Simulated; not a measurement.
# C on Nb(110): change of the work function, part 3 of 4

Aim: the work function of Nb(110) at several coverages of C (hollow site), and the dipole that each adsorbate carries.

Plane-wave DFT, PBE, built-in PAW.

So far, work function, upper face (eV): step 2 (the clean slab) 4.49; step 3 (37 atoms, coverage 0.111 ML, cell 3x3) 4.50.

## Step 4: Adsorbate added, k-mesh 6×6×1, coverage 0.25 ML

System of this step: Nb16C (C/Nb(110)). The cell holds 17 atoms: 16 Nb and 1 C. Its edges and angles: a = 5.716 Å, b = 5.716 Å, c = 26.842 Å, α = 90.0°, β = 90.0°, γ = 70.5°. Vacuum lies along c.

Another coverage, to see how the dipoles act on each other as their distance changes.

Contents of input.yaml:

```yaml
crystal:
  lattice:
    - [4.6669047558, -3.3, 0.0]
    - [4.6669047558, 3.3, 0.0]
    - [0.0, 0.0, 26.8421515293]
  atoms:
    - { symbol: Nb, position: [0.0, 0.0, 0.3352935397] }
    - { symbol: Nb, position: [0.25, 0.25, 0.4222259295] }
    - { symbol: Nb, position: [0.0, 0.0, 0.5102452155] }
    - { symbol: Nb, position: [0.25, 0.25, 0.5940889744] }
    - { symbol: Nb, position: [0.0, 0.5, 0.3352935397] }
    - { symbol: Nb, position: [0.25, 0.75, 0.4222259295] }
    - { symbol: Nb, position: [0.0, 0.5, 0.5102452155] }
    - { symbol: Nb, position: [0.25, 0.75, 0.5940889744] }
    - { symbol: Nb, position: [0.5, 0.0, 0.3352935397] }
    - { symbol: Nb, position: [0.75, 0.25, 0.4222259295] }
    - { symbol: Nb, position: [0.5, 0.0, 0.5102452155] }
    - { symbol: Nb, position: [0.75, 0.25, 0.5940889744] }
    - { symbol: Nb, position: [0.5, 0.5, 0.3352935397] }
    - { symbol: Nb, position: [0.75, 0.75, 0.4222259295] }
    - { symbol: Nb, position: [0.5, 0.5, 0.5102452155] }
    - { symbol: Nb, position: [0.75, 0.75, 0.5940889744] }
    - { symbol: C, position: [0.42, 0.42, 0.6647064603] }
kpoints:
  mp_grid: { grid: [6, 6, 1] }
hamiltonian:
  xc: pbe
scf:
  occupations: { method: fermi_dirac, width: 0.1 }
  convergence: { dr2_threshold: 1.0e-08 }
efield:
  axis: 3
  dipole_correction: true
  ramp_position: 0.97
  ramp_width: 0.06
relax:
  f_tol: 0.02
  max_steps: 60
  constraints: [{ sites: [0, 1, 4, 5, 8, 9, 12, 13] }]
output:
  dos: { projected: true, e_range: [-8, 4] }
  write_potential: true
  write_density: true
  volumetric_format: npy
  elf: true
```

Started as:

```sh
> dft run input.yaml --threads 4 --pin off --max-ram 16384MiB --backend cpu --events-out ev --progress --plain --runs-dir out
```

Numbers of over 12 decimals in the logs are rounded to 6 here.

The program printed:

```text
[...]
Crystal: 17 atoms, lattice volume = 826.780 Å³
Basis set: ecut = 420 eV, 16193 PW (Γ), exchange–correlation on 80×80×360 points (8 copies of the dense FFT grid, shifted against one another)
Bands: 128, of which v1, the nominal top of the filled ones, is band 106 counted from 1 (105 counted from 0)
Symmetry: 2 space group operations
[...]
k-points: 13 of 36 (time reversal used)
[...]
SCF iter   1: F=—  HF=-73076.973753 eV  |F-HF|=—  |Δ(HF+E_count)|=         —  Δρ=9.48e-3  dr2=1.29e1  ethr=1.77e-3  p=-0.202 e·Å  D=-4.42e-2 V/Å  ΔV_dip=1.19 eV  dr2_dipole=2.77e-1  V_vac-E_F(+/−)=6.09/4.91 eV  ⟨swp⟩=8.9  Hψ=8002  notcnv=0
[...]
SCF iter  10: F=-73076.602302 eV  HF=-73076.602302 eV  |F-HF|=8.21e-9  |Δ(HF+E_count)|=   2.46e-8  Δρ=2.73e-7  dr2=8.80e-10  ethr=4.72e-12  p=-0.210 e·Å  D=-4.61e-2 V/Å  ΔV_dip=1.24 eV  dr2_dipole=7.52e-11  V_vac-E_F(+/−)=5.76/4.53 eV  ⟨swp⟩=11.6  Hψ=11684  notcnv=0
SCF 1 converged in 10 iterations: F = -73076.602302 eV  dr2 = 8.80e-10
[...]
relax step   1: F+E_penalty+E_count = -73076.60230227 eV  Δ(F+E_penalty+E_count) = +0.000e0 eV  max|allowed force component| = 4.434e0 eV/Å  Δτ_max = 0.0000 Å  (10 SCF iters, accepted)
[...]
SCF iter  10: F=-73077.913921 eV  HF=-73077.913921 eV  |F-HF|=9.21e-9  |Δ(HF+E_count)|=   3.05e-8  Δρ=3.07e-7  dr2=1.53e-9  ethr=4.72e-12  p=-0.178 e·Å  D=-3.90e-2 V/Å  ΔV_dip=1.05 eV  dr2_dipole=3.99e-11  V_vac-E_F(+/−)=5.57/4.53 eV  ⟨swp⟩=9.0  Hψ=10209  notcnv=0
SCF 2 converged in 10 iterations: F = -73077.913921 eV  dr2 = 1.53e-9
[...]
relax step   2: F+E_penalty+E_count = -73077.91392088 eV  Δ(F+E_penalty+E_count) = -1.312e0 eV  max|allowed force component| = 4.260e0 eV/Å  Δτ_max = 0.1949 Å  (10 SCF iters, accepted)
[...]
SCF iter   9: F=-73078.859495 eV  HF=-73078.859495 eV  |F-HF|=3.51e-8  |Δ(HF+E_count)|=   1.48e-7  Δρ=8.43e-7  dr2=7.93e-9  ethr=4.72e-12  p=-0.131 e·Å  D=-2.86e-2 V/Å  ΔV_dip=0.77 eV  dr2_dipole=4.97e-11  V_vac-E_F(+/−)=5.29/4.53 eV  ⟨swp⟩=11.4  Hψ=12822  notcnv=0
SCF 3 converged in 9 iterations: F = -73078.859495 eV  dr2 = 7.93e-9
relax step   3: F+E_penalty+E_count = -73078.85949470 eV  Δ(F+E_penalty+E_count) = -9.456e-1 eV  max|allowed force component| = 2.432e0 eV/Å  Δτ_max = 0.1983 Å  (9 SCF iters, accepted)
[... from here on, the SCF cycles and remarks between the steps are left out ...]
relax step   4: F+E_penalty+E_count = -73079.25259060 eV  Δ(F+E_penalty+E_count) = -3.931e-1 eV  max|allowed force component| = 6.050e-1 eV/Å  Δτ_max = 0.1949 Å  (9 SCF iters, accepted)
relax step   5: F+E_penalty+E_count = -73079.40043412 eV  Δ(F+E_penalty+E_count) = -1.478e-1 eV  max|allowed force component| = 2.256e-1 eV/Å  Δτ_max = 0.1949 Å  (9 SCF iters, accepted)
relax step   6: F+E_penalty+E_count = -73079.42811624 eV  Δ(F+E_penalty+E_count) = -2.768e-2 eV  max|allowed force component| = 3.064e-1 eV/Å  Δτ_max = 0.1200 Å  (9 SCF iters, accepted)
relax step   7: F+E_penalty+E_count = -73079.49643165 eV  Δ(F+E_penalty+E_count) = -6.832e-2 eV  max|allowed force component| = 3.831e-1 eV/Å  Δτ_max = 0.2000 Å  (10 SCF iters, accepted)
relax step   8: F+E_penalty+E_count = -73079.59477897 eV  Δ(F+E_penalty+E_count) = -9.835e-2 eV  max|allowed force component| = 2.803e-1 eV/Å  Δτ_max = 0.1951 Å  (10 SCF iters, accepted)
relax step   9: F+E_penalty+E_count = -73079.63571139 eV  Δ(F+E_penalty+E_count) = -4.093e-2 eV  max|allowed force component| = 6.204e-1 eV/Å  Δτ_max = 0.1963 Å  (10 SCF iters, accepted)
relax step  10: F+E_penalty+E_count = -73079.74061383 eV  Δ(F+E_penalty+E_count) = -1.049e-1 eV  max|allowed force component| = 3.010e-1 eV/Å  Δτ_max = 0.2000 Å  (10 SCF iters, accepted)
relax step  11: F+E_penalty+E_count = -73079.85297515 eV  Δ(F+E_penalty+E_count) = -1.124e-1 eV  max|allowed force component| = 4.106e-1 eV/Å  Δτ_max = 0.1968 Å  (10 SCF iters, accepted)
relax step  12: F+E_penalty+E_count = -73079.94892464 eV  Δ(F+E_penalty+E_count) = -9.595e-2 eV  max|allowed force component| = 4.512e-1 eV/Å  Δτ_max = 0.1962 Å  (10 SCF iters, accepted)
relax step  13: F+E_penalty+E_count = -73079.93252192 eV  Δ(F+E_penalty+E_count) = +1.640e-2 eV  max|allowed force component| = 6.057e-1 eV/Å  Δτ_max = 0.1363 Å  (10 SCF iters, rejected (line search))
relax step  14: F+E_penalty+E_count = -73079.97561729 eV  Δ(F+E_penalty+E_count) = -2.669e-2 eV  max|allowed force component| = 5.948e-2 eV/Å  Δτ_max = 0.0682 Å  (9 SCF iters, accepted)
SCF iter   1: F=—  HF=-73079.976852 eV  |F-HF|=—  |Δ(HF+E_count)|=         —  Δρ=3.54e-4  dr2=1.68e-3  ethr=8.43e-6  p=0.031 e·Å  D=6.69e-3 V/Å  ΔV_dip=-0.18 eV  dr2_dipole=1.46e-4  V_vac-E_F(+/−)=4.38/4.56 eV  ⟨swp⟩=2.0  Hψ=2651  notcnv=0
[...]
SCF iter   7: F=-73079.976215 eV  HF=-73079.976215 eV  |F-HF|=7.16e-9  |Δ(HF+E_count)|=   5.90e-8  Δρ=4.98e-7  dr2=4.90e-9  ethr=4.72e-12  p=0.031 e·Å  D=6.79e-3 V/Å  ΔV_dip=-0.18 eV  dr2_dipole=7.22e-11  V_vac-E_F(+/−)=4.38/4.56 eV  ⟨swp⟩=11.1  Hψ=12610  notcnv=0
SCF 15 converged in 7 iterations: F = -73079.976215 eV  dr2 = 4.90e-9
relax step  15: F+E_penalty+E_count = -73079.97621526 eV  Δ(F+E_penalty+E_count) = -5.980e-4 eV  max|allowed force component| = 4.915e-3 eV/Å  Δτ_max = 0.0100 Å  (7 SCF iters, accepted)
[...]
SCF converged after 7 iterations
Free energy (F): -73079.976215 eV
[...]
Internal energy: -73079.295531 eV  (E = F + TS)
E sigma→0 (E₀):  -73079.635873 eV
Entropy (-TS):   -0.680684 eV (-40.040 meV/atom)
Fermi energy:    3.565463 eV
Dipole field:    D = 0.006797 V/Å  (p = 0.031057 e·Å, saw-weighted, corrected)
Work function:   Φ+ = 4.3752 eV   Φ− = 4.5576 eV
[...]
--- Forces (eV/Å), atoms counted from 1 ---
  atom   1  Nb    -0.00000130     0.00000000     0.34114945
  atom   2  Nb     0.17111266    -0.00000000    -0.22923330
  atom   3  Nb    -0.00427410     0.00000000     0.00491457
  atom   4  Nb    -0.00253415    -0.00000000    -0.00236108
  atom   5  Nb     0.00003032     0.00014427     0.29750958
  atom   6  Nb    -0.00009010     0.05299562    -0.41161007
  atom   7  Nb     0.00091917     0.00239934     0.00378929
  atom   8  Nb     0.00170352     0.00045896     0.00193917
  atom   9  Nb     0.00003032    -0.00014427     0.29750958
  atom  10  Nb    -0.00009010    -0.05299562    -0.41161007
  atom  11  Nb     0.00091917    -0.00239934     0.00378929
  atom  12  Nb     0.00170352    -0.00045896     0.00193917
  atom  13  Nb     0.00006345    -0.00000000     0.32927776
  atom  14  Nb    -0.17148658     0.00000000    -0.22970697
  atom  15  Nb    -0.00014131     0.00000000    -0.00334706
  atom  16  Nb     0.00118775     0.00000000     0.00148681
  atom  17  C      0.00096626    -0.00000000     0.00456724
  max |Σ_I F_I| component: 1.85e-5 eV/Å
--- Band table (eV; the first three rows and the last of 13) ---
  k-point 0: bands = [... 102 lower, 3.6755, 3.7768, 3.7937, 3.7946, 4.0462, 4.1612, 4.3381, 4.4648, ... 18 higher]
  k-point 1: bands = [... 102 lower, 3.4791, 3.5472, 3.7094, 3.7663, 3.8404, 4.1907, 4.3451, 4.4016, ... 18 higher]
  k-point 2: bands = [... 102 lower, 3.2051, 3.3029, 3.3540, 3.5672, 3.6482, 3.7828, 3.8189, 3.8928, ... 18 higher]
  k-point 12: bands = [... 102 lower, 3.3274, 3.3597, 3.6408, 3.6557, 3.6970, 3.6988, 3.7299, 3.7488, ... 18 higher]
--- Relaxed structure (15 steps of the walk, 14 accepted, 0 SCFs on fresh bases) ---
  F+E_penalty+E_count = -73079.97621526 eV   max|allowed force component| = 4.915e-3 eV/Å
  atoms:
    - { symbol: Nb, position: [0.0, 0.0, 0.335294] }
    - { symbol: Nb, position: [0.250000, 0.250000, 0.422226] }
    - { symbol: Nb, position: [1.0831176244122925e-5, 1.0831176244122922e-5, 0.507615] }
    - { symbol: Nb, position: [0.268785, 0.268785, 0.593803] }
    - { symbol: Nb, position: [-2.7755575615628914e-17, 0.5, 0.335294] }
    - { symbol: Nb, position: [0.250000, 0.750000, 0.422226] }
    - { symbol: Nb, position: [1.2952096047375017e-5, 0.499952, 0.509673] }
    - { symbol: Nb, position: [0.197933, 0.801949, 0.600663] }
    - { symbol: Nb, position: [0.5, -2.7755575615628914e-17, 0.335294] }
    - { symbol: Nb, position: [0.750000, 0.250000, 0.422226] }
    - { symbol: Nb, position: [0.499952, 1.2952096047375017e-5, 0.509673] }
    - { symbol: Nb, position: [0.801949, 0.197933, 0.600663] }
    - { symbol: Nb, position: [0.500000, 0.500000, 0.335294] }
    - { symbol: Nb, position: [0.750000, 0.750000, 0.422226] }
    - { symbol: Nb, position: [0.499981, 0.499981, 0.512601] }
    - { symbol: Nb, position: [0.731123, 0.731123, 0.593778] }
    - { symbol: C, position: [0.499951, 0.499951, 0.600576] }
```

Wall time 12 min (4 threads of Arm Neoverse V1, shared host); peak memory 2.9 GiB.

Relaxation path:

| step | energy less that of the first step (eV) | largest force component (eV/Å) |
| --- | --- | --- |
| 1 | 0.0000 | 4.4336 |
| 2 | -1.3116 | 4.2603 |
| 3 | -2.2572 | 2.4322 |
| 4 | -2.6503 | 0.6050 |
| 5 | -2.7981 | 0.2256 |
| 6 | -2.8258 | 0.3064 |
| 7 | -2.8941 | 0.3831 |
| 8 | -2.9925 | 0.2803 |
| 9 | -3.0334 | 0.6204 |
| 10 | -3.1383 | 0.3010 |
| 11 | -3.2507 | 0.4106 |
| 12 | -3.3466 | 0.4512 |
| 13 | -3.3302 | 0.6057 |
| 14 | -3.3733 | 0.0595 |
| 15 | -3.3739 | 0.0049 |

Relaxation step 13 was tried and not accepted.

The run keeps the 2 symmetry operations that it works with, so distortions that break them were not tested.

The atoms that moved most (Å):

```
atom      dx      dy      dz  length
 C17   0.746   0.000  -1.721   1.876
 Nb8  -0.001   0.343   0.176   0.386
Nb12  -0.001  -0.343   0.176   0.386
Nb16  -0.176   0.000  -0.008   0.176
 Nb4   0.175   0.000  -0.008   0.176
 Nb3   0.000   0.000  -0.071   0.071
Nb15   0.000   0.000   0.063   0.063
Nb11   0.000   0.000  -0.015   0.015
```

The relaxed structure:

```
Nb C
1.0
     4.66690   -3.30000    0.00000
     4.66690    3.30000    0.00000
     0.00000    0.00000   26.84215
Nb C
16 1
Direct
  0.00000 0.00000 0.33529
  0.25000 0.25000 0.42223
  0.00001 0.00001 0.50762
  0.26879 0.26879 0.59380
  0.00000 0.50000 0.33529
  0.25000 0.75000 0.42223
  0.00001 0.49995 0.50967
  0.19793 0.80195 0.60066
  0.50000 0.00000 0.33529
  0.75000 0.25000 0.42223
  0.49995 0.00001 0.50967
  0.80195 0.19793 0.60066
  0.50000 0.50000 0.33529
  0.75000 0.75000 0.42223
  0.49998 0.49998 0.51260
  0.73112 0.73112 0.59378
  0.49995 0.49995 0.60058
```

Numbers from this step:

```
energy at zero smearing        : -73079.6359 eV
work function, upper face      : 4.375 eV
work function, lower face      : 4.558 eV
dipole along the normal        : 0.03106 e·Å
step between the vacuum levels : -0.1824 eV
```

The density of states has structure finer than the step of the table below, so its rows give means over 0.25 eV, whole bins alone (the curve runs from -8 to 1.71 eV). Peaks (eV: height): -1.830: 32.6, -1.470: 37.2, -1.380: 30.1, -1.290: 37.6, -1.140: 29.7, -0.630: 29.1, -0.360: 30.1.

The density of states by energy, zero at the Fermi level; means over each step:

```csv
energy (eV),density of states (states/eV a cell)
-5.75,0
-5.50,0.127
-5.25,1.09
-5.00,2.74
-4.75,4.72
-4.50,3.97
-4.25,8.71
-4.00,6.39
-3.75,5.89
-3.50,7.14
-3.25,14.9
-3.00,17.3
-2.75,19.7
-2.50,21.6
-2.25,17.7
-2.00,17.6
-1.75,16.8
-1.50,27.3
-1.25,26.4
-1.00,22.9
-0.75,23.8
-0.50,27.4
-0.25,24.5
0.00,20.9
0.25,19.1
0.50,11.7
0.75,14.2
1.00,13.3
1.25,12.6
1.50,15.5
```

Projected DOS per atom over height of the atomic layer and energy from the Fermi level. Layers: Nb4 Nb4 Nb4 Nb4C from below.

Ten even steps from '_' (0.00 states/eV) to '@' (1.95 states/eV), each cell a mean:
```
**----==
==::----
==::::==
##====**
@@****++
@@******
@@%%##**
**%%##==
====****
####**==
++##**--
::====::
......--
____..==
______--
________
________
________
________
________
________
________
```
Columns: height of the atomic layer (Å) from 9 to 16.0; rows upwards: energy from the Fermi level (eV) from -7.96 to 1.65.

ELF in the ca plane at fractional y = 0.500, with atoms of Nb and C within 0.2 Å of it. It is the smooth field of the valence electrons, not physical close to the nuclei.

Values, 8 rows by 16 columns, each cell a mean:
```
0.51 0.60 0.36 0.33 0.32 0.60 0.49 0.34 0.31 0.42 0.21 0.03 0.00 0.00 0.00 0.00
0.27 0.31 0.39 0.27 0.41 0.30 0.30 0.29 0.23 0.28 0.12 0.02 0.00 0.00 0.00 0.00
0.29 0.37 0.37 0.27 0.39 0.34 0.31 0.39 0.57 0.38 0.08 0.01 0.00 0.00 0.00 0.00
0.57 0.59 0.37 0.36 0.32 0.59 0.55 0.52 0.52 0.58 0.10 0.01 0.00 0.00 0.00 0.00
0.51 0.60 0.36 0.33 0.33 0.57 0.52 0.52 0.64 0.55 0.10 0.01 0.00 0.00 0.00 0.00
0.27 0.31 0.39 0.27 0.42 0.29 0.29 0.33 0.43 0.31 0.08 0.01 0.00 0.00 0.00 0.00
0.29 0.37 0.37 0.28 0.37 0.35 0.32 0.29 0.24 0.31 0.14 0.02 0.00 0.00 0.00 0.00
0.56 0.59 0.37 0.36 0.32 0.59 0.53 0.36 0.35 0.45 0.22 0.03 0.00 0.00 0.00 0.00
```
Columns run along c (16.0 Å, from fractional 0.30 to 0.90 of the cell), rows up along a (5.7 Å). Atoms in or near the plane, at fractional coordinates: Nb at (0.34, 0.00), Nb at (0.51, 0.00), Nb at (0.34, 0.50), Nb at (0.51, 0.50), C at (0.60, 0.50).

Valence density in the ca plane at fractional y = 0.500, with atoms of Nb and C within 0.2 Å of it. It is the smooth field of the valence electrons, not physical close to the nuclei.

Ten even steps from '0' (0.0 e/Å³) to '9' (5.0 e/Å³), each cell a mean:
```
15997200000001599620000000000000000000000000
02452000000000245200000000000000000000000000
00110000000000011000000000000000000000000000
00000000000000000000000000000000000000000000
00110000000000011000000000000000000000000000
02453100000000145310012110000000000000000000
15997200000001499720123310000000000000000000
16998200000001599830123310000000000000000000
03785100000000268510012210000000000000000000
01221000000000122100001100000000000000000000
00000000000000000000000000000000000000000000
00000000000000000000000000000000000000000000
01221000000000122100000000000000000000000000
03785100000001378410000000000000000000000000
16998200000001699720000000000000000000000000
```
Columns run along c (16.0 Å, from fractional 0.30 to 0.90 of the cell), rows up along a (5.7 Å). Atoms in or near the plane, at fractional coordinates: Nb at (0.34, 0.00), Nb at (0.51, 0.00), Nb at (0.34, 0.50), Nb at (0.51, 0.50), C at (0.60, 0.50).

Electrostatic potential energy in the ca plane at fractional y = 0.500, with atoms of Nb and C within 0.2 Å of it. With pseudopotentials it is smooth inside the atoms' cores, unlike the true potential.

Ten even steps from '0' (-69 eV) to '9' (8 eV), each cell a mean:
```
73001689999997300268999999999999999999999999
86435899999998633589999999999999999999999999
98878999999999887899998999999999999999999999
99889999999999998999998999999999999999999999
98778999999999887899999999999999999999999999
86335899999998643579987799999999999999999999
73001689999997400158861279999999999999999999
72001589999997300058850169999999999999999999
74113799999998521268974589999999999999999999
87667899999999865789998899999999999999999999
99889999999999988999999999999999999999999999
99889999999999988999998999999999999999999999
87667899999999766789998999999999999999999999
74113799999997411379999999999999999999999999
72001589999996200168999999999999999999999999
```
Columns run along c (16.0 Å, from fractional 0.30 to 0.90 of the cell; values clipped at the 3rd and 97th percentile), rows up along a (5.7 Å). Atoms in or near the plane, at fractional coordinates: Nb at (0.34, 0.00), Nb at (0.51, 0.00), Nb at (0.34, 0.50), Nb at (0.51, 0.50), C at (0.60, 0.50).

The relaxation took 15 steps and lowered the energy by 3.4 eV; the largest force on the free atoms ends at 0.0049 eV/Å.

By hand: a sheet of dipoles makes a step −p/(ε₀A) in the electron's potential. With e/ε₀ = 180.95 V·Å, p = 0.03106 e·Å and A = 30.80 Å², that is −180.95 × (0.03106) / 30.80 = -0.182 eV, and the two vacuum levels of the run differ by -0.182 eV.

The covered face has 4.38 eV, -0.12 eV against the clean one; the bare back face has moved by +0.03 eV, a measure of how thin the slab is. The added atoms end 0.0 Å under the highest substrate atom on average, so this is no overlayer any more.

## Step 5: The covered slab, k-mesh 6×6×1, coverage 0.5 ML

System of this step: Nb8C (C/Nb(110)). The cell holds 18 atoms: 16 Nb and 2 C. Cell: a = 5.716 Å, b = 5.716 Å, c = 26.842 Å, α = 90.0°, β = 90.0°, γ = 70.5°. Vacuum lies along c.

Another coverage, to see how the dipoles act on each other as their distance changes.

Changes to input.yaml since step 4:

```diff
@@ -23,2 +23,3 @@
     - { symbol: C, position: [0.42, 0.42, 0.6647064603] }
+    - { symbol: C, position: [0.92, 0.42, 0.6647064603] }
 kpoints:
```

The program printed:

```text
[...]
Crystal: 18 atoms, lattice volume = 826.780 Å³
Basis set: ecut = 420 eV, 16193 PW (Γ), exchange–correlation on 80×80×360 points (8 copies of the dense FFT grid, shifted against one another)
Bands: 130, of which v1, the nominal top of the filled ones, is band 108 counted from 1 (107 counted from 0)
Symmetry: 2 space group operations
[...]
- { symbol: Nb, position: [0.171917, 0.772980, 0.599326] }
[...]
- { symbol: Nb, position: [0.500000, 0.500000, 0.335294] }
    - { symbol: Nb, position: [0.750000, 0.750000, 0.422226] }
    - { symbol: Nb, position: [0.500085, 0.499901, 0.512643] }
    - { symbol: Nb, position: [0.671917, 0.772980, 0.599326] }
    - { symbol: C, position: [0.500006, 0.500230, 0.605462] }
    - { symbol: C, position: [1.000006, 0.500230, 0.605462] }
[key lines of the parts left out:]
SCF converged after 7 iterations
Free energy (F): -73331.479360 eV
Fermi energy:    3.655764 eV
Dipole field:    D = 0.005277 V/Å  (p = 0.024112 e·Å, saw-weighted, corrected)
Work function:   Φ+ = 4.4148 eV   Φ− = 4.5565 eV
```

It took 17 min on 4 threads; peak memory 3.4 GiB; 66 min of CPU time.

Step by step:

```csv
step,energy less that of the first step (eV),largest force component (eV/Å)
1,0.0000,3.5107
2,-2.3649,3.3897
3,-4.0502,2.2721
4,-4.8043,0.5472
5,-4.9915,0.3720
6,-5.2074,0.6780
7,-5.7281,0.9103
8,-6.4636,1.1567
9,-7.0531,1.1693
10,-7.3632,0.4177
11,-7.4284,0.1452
12,-7.4400,0.0937
13,-7.4411,0.0111
```

Forces are held to the 2 operations that the run works with; a distortion that breaks them can't arise in this run.

The atoms that moved most (Å):

```csv
atom,dx,dy,dz,length
C18,0.748,0.001,-1.590,1.757
C17,0.748,0.001,-1.590,1.757
Nb4,0.259,-0.333,0.142,0.445
Nb12,0.259,-0.333,0.142,0.445
Nb16,-0.257,0.334,0.141,0.444
Nb8,-0.257,0.334,0.141,0.444
Nb3,-0.001,0.001,-0.088,0.088
Nb11,-0.001,0.001,-0.088,0.088
```

The relaxed structure:

```xyz
18
Lattice="4.6669 -3.3000 0.0000 4.6669 3.3000 0.0000 0.0000 0.0000 26.8422" Properties=species:S:1:pos:R:3
Nb    0.0000    0.0000    9.0000
Nb    2.3335    0.0000   11.3335
Nb   -0.0012    0.0013   13.6080
Nb    2.5926   -0.3327   16.0886
Nb    2.3335    1.6500    9.0000
Nb    4.6669    1.6500   11.3335
Nb    2.3334    1.6494   13.7604
Nb    4.4097    1.9835   16.0872
Nb    2.3335   -1.6500    9.0000
Nb    4.6669   -1.6500   11.3335
Nb    2.3323   -1.6487   13.6080
Nb    4.9260   -1.9827   16.0886
Nb    4.6669    0.0000    9.0000
Nb    7.0004    0.0000   11.3335
Nb    4.6668   -0.0006   13.7604
Nb    6.7432    0.3335   16.0872
C     4.6680    0.0007   16.2519
C     7.0015   -1.6493   16.2519
```

(Continued in part 4 of 4.)

[Logs are printed without paths, hosts, clocks, repeated set-up lines and the standing remarks that a program may print on its own settings, such as how far it seeks lower states.]

[Hosts, paths, dates, database ids (printed as entryN), source tags and the programs' standing remarks are cut or masked in the printed files.]

[Maps of the electrostatic potential energy from the program leave out the sawtooth potential of an applied field or a dipole correction, so their vacuum need not be flat; planar profiles and work functions include it.]

[The density of states shown here was stored with 400 of the rows of the run's finer table, so its peaks can read low, often by over a quarter, or be missed, and its means over a window can be off by a tenth or more.]
